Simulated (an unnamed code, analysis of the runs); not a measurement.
# linear C chain: one bond drawn out, part 4 of 4

How fast does the current decay across a gap in a linear C chain?

unnamed code; DFT PBE, plane waves, PAW; relaxation of a chain's period (the session's first sound run).

So far, transmission at the energy nearest the Fermi level, one spin: step 4 (the open system, stretch of the bond -0.2 Å, k-mesh 1×1×6) 1.87; step 7 (stretch of the bond 0.7 Å) 0.794; step 8 (stretch of the bond 1.2 Å) 0.113; step 9 (stretch of the bond 1.8 Å) 0.00860; step 11 (stretch of the bond 2.5 Å) 6.6e-4.

## Step 12: The open system, stretch of the bond 3.3 Å, k-mesh 1×1×6

Level of this step: DFT PBE, plane waves, PAW; transmission of a junction in a chain (unnamed code).

The bond is now opened by 3.3 Å, the other bonds kept.

The cell differs from the one that the last finished run ended in (c 23.020 → 23.820 Å).

input.yaml

```yaml
crystal:
  lattice:
    - [7.5, 0.0, 0.0]
    - [0.0, 7.5, 0.0]
    - [0.0, 0.0, 23.8202488094]
  atoms:
    - { symbol: C, position: [0.5, 0.5, 0.0] }
    - { symbol: C, position: [0.5, 0.5, 0.0538414] }
    - { symbol: C, position: [0.5, 0.5, 0.107682801] }
    - { symbol: C, position: [0.5, 0.5, 0.161524201] }
    - { symbol: C, position: [0.5, 0.5, 0.215365601] }
    - { symbol: C, position: [0.5, 0.5, 0.269207001] }
    - { symbol: C, position: [0.5, 0.5, 0.323048402] }
    - { symbol: C, position: [0.5, 0.5, 0.376889802] }
    - { symbol: C, position: [0.5, 0.5, 0.569268798] }
    - { symbol: C, position: [0.5, 0.5, 0.623110198] }
    - { symbol: C, position: [0.5, 0.5, 0.676951598] }
    - { symbol: C, position: [0.5, 0.5, 0.730792999] }
    - { symbol: C, position: [0.5, 0.5, 0.784634399] }
    - { symbol: C, position: [0.5, 0.5, 0.838475799] }
    - { symbol: C, position: [0.5, 0.5, 0.892317199] }
    - { symbol: C, position: [0.5, 0.5, 0.9461586] }
kpoints:
  mp_grid: { grid: [1, 1, 6] }
scf:
  occupations: { method: fermi_dirac, width: 0.05 }
hamiltonian:
  xc: pbe
output:
  transmission:
    e_range: [-2, 2]
    de: 0.035
    kmesh: [1, 1]
    reduced_basis: true
    leads: [[15, 0]]
  dos: { projected: true, e_range: [-4, 3] }
  write_potential: true
  write_density: true
  volumetric_format: npy
```

Started as:

```console
$ dft run input.yaml --threads 4 --pin off --max-ram 8192MiB --backend cpu --events-out ev --progress --plain --runs-dir out
```

Numbers of over 12 decimals in the logs are rounded to 6 here.

The program printed:

```text
[...]
Crystal: 16 atoms, lattice volume = 1339.889 Å³
Basis set: ecut = 420 eV, 26215 PW (Γ)
Bands: 48, of which v1, the nominal top of the filled ones, is band 32 counted from 1 (31 counted from 0)
Symmetry: 16 space group operations
[...]
k-points: 4 of 6
[...]
basis      : 497 plane waves across, 30 finite elements along
  points     : 1, standing for a mesh of 1 x 1
[...]
filled         : 41.0 meV under the level at which it is neutral
    channels       : 2.000000e0 a spin
[...]
junction   : crystal 0 to crystal 0, -0.11 to 22.43 Å
    transmission   : 4.278433e-5 a spin
[...]
conductance    : 5.9127e9 S/m² at 300 K (5.9152e9 on every other energy)
[...]
resistance     : 1.6912e2 Ω µm² beyond half of each lead's own
[key lines of the parts left out:]
SCF converged after 13 iterations
Free energy (F): -3993.010457 eV
Fermi energy:    -4.733819 eV
```

Wall time 16 s (4 threads of Intel Xeon Platinum 8488C (Sapphire Rapids), shared host); peak memory 1.8 GiB.

The conductance is 4.3e-5 G₀, with 2 channels a spin open in the lead. The conductance is 0.065 times that of the last run that gave one. The lead's Hamiltonian steps by 10.9 meV, which the program lets pass, though it counts in the error estimate.

## Step 13: Transmission, stretch of the bond 4.2 Å, k-mesh 1×1×5

The bond is now opened by 4.2 Å, the other bonds kept.

The cell differs from the one that the last finished run ended in (c 23.820 → 24.720 Å).

input.yaml, the sections that differ from step 12:

```yaml
crystal:
  lattice:
    - [7.5, 0.0, 0.0]
    - [0.0, 7.5, 0.0]
    - [0.0, 0.0, 24.7202488094]
  atoms:
    - { symbol: C, position: [0.5, 0.5, 0.0] }
    - { symbol: C, position: [0.5, 0.5, 0.051881175] }
    - { symbol: C, position: [0.5, 0.5, 0.10376235] }
    - { symbol: C, position: [0.5, 0.5, 0.155643525] }
    - { symbol: C, position: [0.5, 0.5, 0.207524699] }
    - { symbol: C, position: [0.5, 0.5, 0.259405874] }
    - { symbol: C, position: [0.5, 0.5, 0.311287049] }
    - { symbol: C, position: [0.5, 0.5, 0.363168224] }
    - { symbol: C, position: [0.5, 0.5, 0.584950601] }
    - { symbol: C, position: [0.5, 0.5, 0.636831776] }
    - { symbol: C, position: [0.5, 0.5, 0.688712951] }
    - { symbol: C, position: [0.5, 0.5, 0.740594126] }
    - { symbol: C, position: [0.5, 0.5, 0.792475301] }
    - { symbol: C, position: [0.5, 0.5, 0.844356475] }
    - { symbol: C, position: [0.5, 0.5, 0.89623765] }
    - { symbol: C, position: [0.5, 0.5, 0.948118825] }
kpoints:
  mp_grid: { grid: [1, 1, 5] }
# scf, hamiltonian, output: as in step 12
```

The program printed:

```text
[...]
Crystal: 16 atoms, lattice volume = 1390.514 Å³
Basis set: ecut = 420 eV, 27147 PW (Γ)
Bands: 48, of which v1, the nominal top of the filled ones, is band 32 counted from 1 (31 counted from 0)
Symmetry: 16 space group operations
[...]
k-points: 3 of 5
[...]
basis      : 497 plane waves across, 31 finite elements along
  points     : 1, standing for a mesh of 1 x 1
[...]
filled         : 41.1 meV under the level at which it is neutral
    channels       : 2.000000e0 a spin
[...]
junction   : crystal 0 to crystal 0, -0.11 to 23.33 Å
    transmission   : 2.067951e-6 a spin
[...]
conductance    : 2.8609e8 S/m² at 300 K (2.8624e8 on every other energy)
[...]
resistance     : 3.4954e3 Ω µm² beyond half of each lead's own
[key lines of the parts left out:]
SCF converged after 13 iterations
Free energy (F): -3993.021006 eV
Fermi energy:    -4.837900 eV
```

Elapsed: 15 s, on 4 threads; peak memory 1.6 GiB; 53 s of CPU time.

The conductance is 2.1e-6 G₀, with 2 channels a spin open in the lead. The conductance is 0.048 times that of the last run that gave one. The lead's Hamiltonian steps by 11.0 meV, which the program lets pass, though it counts in the error estimate.

## Step 14: Comparing the runs

Times are for 4 threads of Intel Xeon Platinum 8488C (Sapphire Rapids), shared host. The series side by side:

```csv
no.,stretch of the bond (Å),conductance at 300 K (G₀),time,memory (GiB)
1,-0.2,1.870,11 s,1.6
2,0.3,1.697,11 s,1.6
3,0.7,0.7938,13 s,1.7
4,1.2,0.1131,14 s,1.7
5,1.8,0.008614,15 s,1.7
6,2.5,6.63e-4,14 s,1.8
7,3.3,4.29e-5,16 s,1.8
8,4.2,2.08e-6,15 s,1.6
```

The runs together. Table of transmission by energy, zero at the Fermi level:

```csv
energy (eV),-0.2,0.3,1.2,1.8,3.3,4.2
-2.000,1.76,1.47,0.0312,0.00130,3.8e-6,1.4e-7
-1.790,1.77,1.49,0.0367,0.00163,5.1e-6,1.9e-7
-1.615,1.78,1.50,0.0419,0.00198,6.4e-6,2.4e-7
-1.405,1.79,1.53,0.0490,0.00251,8.6e-6,3.4e-7
-1.195,1.81,1.56,0.0573,0.00318,1.2e-5,4.7e-7
-0.985,1.83,1.60,0.0668,0.00399,1.5e-5,6.4e-7
-0.810,1.84,1.63,0.0755,0.00478,1.9e-5,8.2e-7
-0.600,1.86,1.66,0.0865,0.00582,2.5e-5,1.1e-6
-0.390,1.87,1.68,0.0972,0.00689,3.1e-5,1.4e-6
-0.215,1.87,1.69,0.105,0.00773,3.6e-5,1.7e-6
-0.075,1.87,1.70,0.111,0.00833,4.1e-5,1.9e-6
-0.005,1.87,1.70,0.113,0.00860,4.3e-5,2.1e-6
0.205,1.87,1.69,0.118,0.00929,4.9e-5,2.4e-6
0.415,1.86,1.68,0.121,0.00979,5.5e-5,2.8e-6
0.590,1.85,1.67,0.122,0.0101,5.9e-5,3.1e-6
0.800,1.84,1.66,0.122,0.0104,6.4e-5,3.5e-6
1.010,1.83,1.64,0.121,0.0107,7.0e-5,4.0e-6
1.185,1.83,1.63,0.121,0.0109,7.5e-5,4.4e-6
1.395,1.82,1.62,0.121,0.0113,8.3e-5,5.0e-6
1.605,1.81,1.61,0.122,0.0118,9.2e-5,5.8e-6
1.815,1.81,1.61,0.125,0.0124,1.0e-4,6.7e-6
```

## Step 15: Fit

This step: exponential fit of the tunnelling conductance (analysis of the runs above).

A straight line through the logarithm tests for exponential decay.

The conductance of the junction by stretch of one bond:

```csv
stretch of one bond (Å),conductance of the junction (G₀)
1.800,0.00861
2.500,6.6e-4
3.300,4.3e-5
4.200,2.1e-6
```

Least-squares line through the logarithm of the conductance of the junction (ln values against stretch of one bond). The fit:

```csv
slope,intercept,r.m.s. residual,points
-3.462,1.411,0.05862,4
```

By hand, from the two widest gaps: β = ln(4.3e-5 / 2.1e-6) / 0.9 Å = 3.37 per Å. With G ∝ exp(−2κd), κ = 1.683 Å⁻¹, and a flat barrier of ħ²κ²/2m = 3.81 eV·Å² × κ² = 10.79 eV would give it.

## Step 16: The same system on other settings

This step: DFT PBE, plane waves, PAW; transmission of a junction in a chain; changed: output.transmission.e_range = [-0.02, 0.02], output.transmission.de = 0.01, scf.max_iter = 100 (unnamed code).

The input of the transmission run (1.2 Å) is made doubtful on purpose.

input.yaml

```yaml
crystal:
  lattice:
    - [7.5, 0.0, 0.0]
    - [0.0, 7.5, 0.0]
    - [0.0, 0.0, 21.7202488094]
  atoms:
    - { symbol: C, position: [0.5, 0.5, 0.0] }
    - { symbol: C, position: [0.5, 0.5, 0.059047001] }
    - { symbol: C, position: [0.5, 0.5, 0.118094002] }
    - { symbol: C, position: [0.5, 0.5, 0.177141003] }
    - { symbol: C, position: [0.5, 0.5, 0.236188004] }
    - { symbol: C, position: [0.5, 0.5, 0.295235004] }
    - { symbol: C, position: [0.5, 0.5, 0.354282005] }
    - { symbol: C, position: [0.5, 0.5, 0.413329006] }
    - { symbol: C, position: [0.5, 0.5, 0.527623993] }
    - { symbol: C, position: [0.5, 0.5, 0.586670994] }
    - { symbol: C, position: [0.5, 0.5, 0.645717995] }
    - { symbol: C, position: [0.5, 0.5, 0.704764996] }
    - { symbol: C, position: [0.5, 0.5, 0.763811996] }
    - { symbol: C, position: [0.5, 0.5, 0.822858997] }
    - { symbol: C, position: [0.5, 0.5, 0.881905998] }
    - { symbol: C, position: [0.5, 0.5, 0.940952999] }
kpoints:
  mp_grid: { grid: [1, 1, 6] }
scf:
  occupations: { method: fermi_dirac, width: 0.05 }
  max_iter: 100
hamiltonian:
  xc: pbe
output:
  transmission:
    e_range: [-0.02, 0.02]
    de: 0.01
    kmesh: [1, 1]
    reduced_basis: true
    leads: [[15, 0]]
  dos: { projected: true, e_range: [-4, 3] }
  write_potential: true
  write_density: true
  volumetric_format: npy
```

The program printed:

```text
[...]
Crystal: 16 atoms, lattice volume = 1221.764 Å³
Basis set: ecut = 420 eV, 23921 PW (Γ)
Bands: 48, of which v1, the nominal top of the filled ones, is band 32 counted from 1 (31 counted from 0)
Symmetry: 16 space group operations
[...]
k-points: 4 of 6
[...]
SCF iter   1: F=—  HF=-3992.813371 eV  |F-HF|=—  |Δ(HF+E_count)|=         —  Δρ=8.22e-3  dr2=3.36e0  ethr=1.77e-3  ⟨swp⟩=13.2  Hψ=1296  notcnv=0  defer=15
[...]
SCF iter  14: F=-3992.720308 eV  HF=-3992.720308 eV  |F-HF|=5.01e-8  |Δ(HF+E_count)|=   4.97e-9  Δρ=1.55e-6  dr2=6.24e-8  ethr=1.56e-10  ⟨swp⟩=23.0  Hψ=1036  notcnv=0
SCF 1 converged in 14 iterations: F = -3992.720308 eV  dr2 = 6.24e-8
[...]
transmission: 28 of 168 steps passed
transmission: 56 of 168 steps passed
[...]
transmission: 168 of 168 steps passed
[...]
SCF converged after 14 iterations
Free energy (F): -3992.720308 eV
[...]
Internal energy: -3992.554396 eV  (E = F + TS)
E sigma→0 (E₀):  -3992.637352 eV
Entropy (-TS):   -0.165911 eV (-10.369 meV/atom)
Fermi energy:    -4.373413 eV
[...]
--- Band table (eV) ---
  k-point 0: bands = [... 28 lower, -5.5501, -5.5501, -4.3844, -4.3525, -4.3525, -3.3566, -3.3566, -1.7388, ... 12 higher]
  k-point 1: bands = [... 28 lower, -5.5222, -5.5222, -4.3952, -4.3952, -4.3843, -3.3055, -3.3055, -1.8034, ... 12 higher]
  k-point 2: bands = [... 28 lower, -5.4651, -5.4651, -4.4774, -4.4774, -4.3843, -3.2039, -3.2039, -1.9268, ... 12 higher]
  k-point 3: bands = [... 28 lower, -5.4353, -5.4353, -4.5179, -4.5179, -4.3843, -3.1518, -3.1518, -1.9880, ... 12 higher]
--- Transmission ---
  basis      : 497 plane waves across, 28 finite elements along
  points     : 1, standing for a mesh of 1 x 1
[...]
channels       : 2.000000e0 a spin
    conductance    : none, the energies end too early or step too widely for 300 K: set another output.transmission.e_range or a lower de, or, where they end at an eighth of basis.ecutwfc, a higher one
  junction   : crystal 0 to crystal 0, -0.11 to 20.33 Å
    transmission   : 1.131542e-1 a spin
[...]
```

Wall time 8.9 s (4 threads); peak memory 1.7 GiB; 30 s of CPU time.

Residual by cycle:

cycle, log10 residual and a bar from the least value:
```
        1        0.5 ##############################
        2       -0.1 ###########################
        3       -0.7 #########################
        5       -2.2 ####################
        6       -2.6 ##################
        7       -3.0 ################
        8       -3.6 ##############
        9       -4.4 ###########
       10       -5.2 ########
       12       -6.3 ####
       13       -6.9 #
       14       -7.2
```

The run finished. A setting was moved off its sound value on purpose, so it serves as a test and not as the result.

The fault put into the input: a range too narrow for a conductance (output.transmission.e_range = [-0.02, 0.02] and output.transmission.de = 0.01).

## Step 17: What came out

```
conductance, bond stretched by -0.2 Å      : 1.87 G₀
conductance, bond stretched by 0.3 Å       : 1.70 G₀
conductance, bond stretched by 0.7 Å       : 0.794 G₀
conductance, bond stretched by 1.2 Å       : 0.113 G₀
conductance, bond stretched by 1.8 Å       : 0.00861 G₀
conductance, bond stretched by 2.5 Å       : 6.6e-4 G₀
conductance, bond stretched by 3.3 Å       : 4.3e-5 G₀
conductance, bond stretched by 4.2 Å       : 2.1e-6 G₀
mean slope of −ln G over the 4 widest gaps : 3.46 per Å, one decade in 0.67 Å
```

What this shows: The conductance falls from 1.87 G₀ to 2.1e-6 G₀ as the bond goes from -0.2 to 4.2 Å of stretch. If the last points tunnel through a flat barrier, the slope of 3.46 per Å, fitted over the 4 widest gaps, answers to an apparent barrier of 11.4 eV; this is no work function, since the chain's confinement and orbital character enter. The other bonds were kept at the relaxed length, so the jump to contact of a real chain is absent. Transport is coherent and elastic here: the atoms are frozen, so scattering by vibrations plays no part. The lead's cell of one atom keeps the chain straight and evenly spaced; a zigzag or dimerised form may lie lower.

[Logs are printed without paths, hosts, clocks, repeated set-up lines and the standing remarks that a program may print on its own settings, such as how far it seeks lower states.]

[Hosts, paths, dates, database ids (printed as entryN), source tags and the programs' standing remarks are cut or masked in the printed files.]
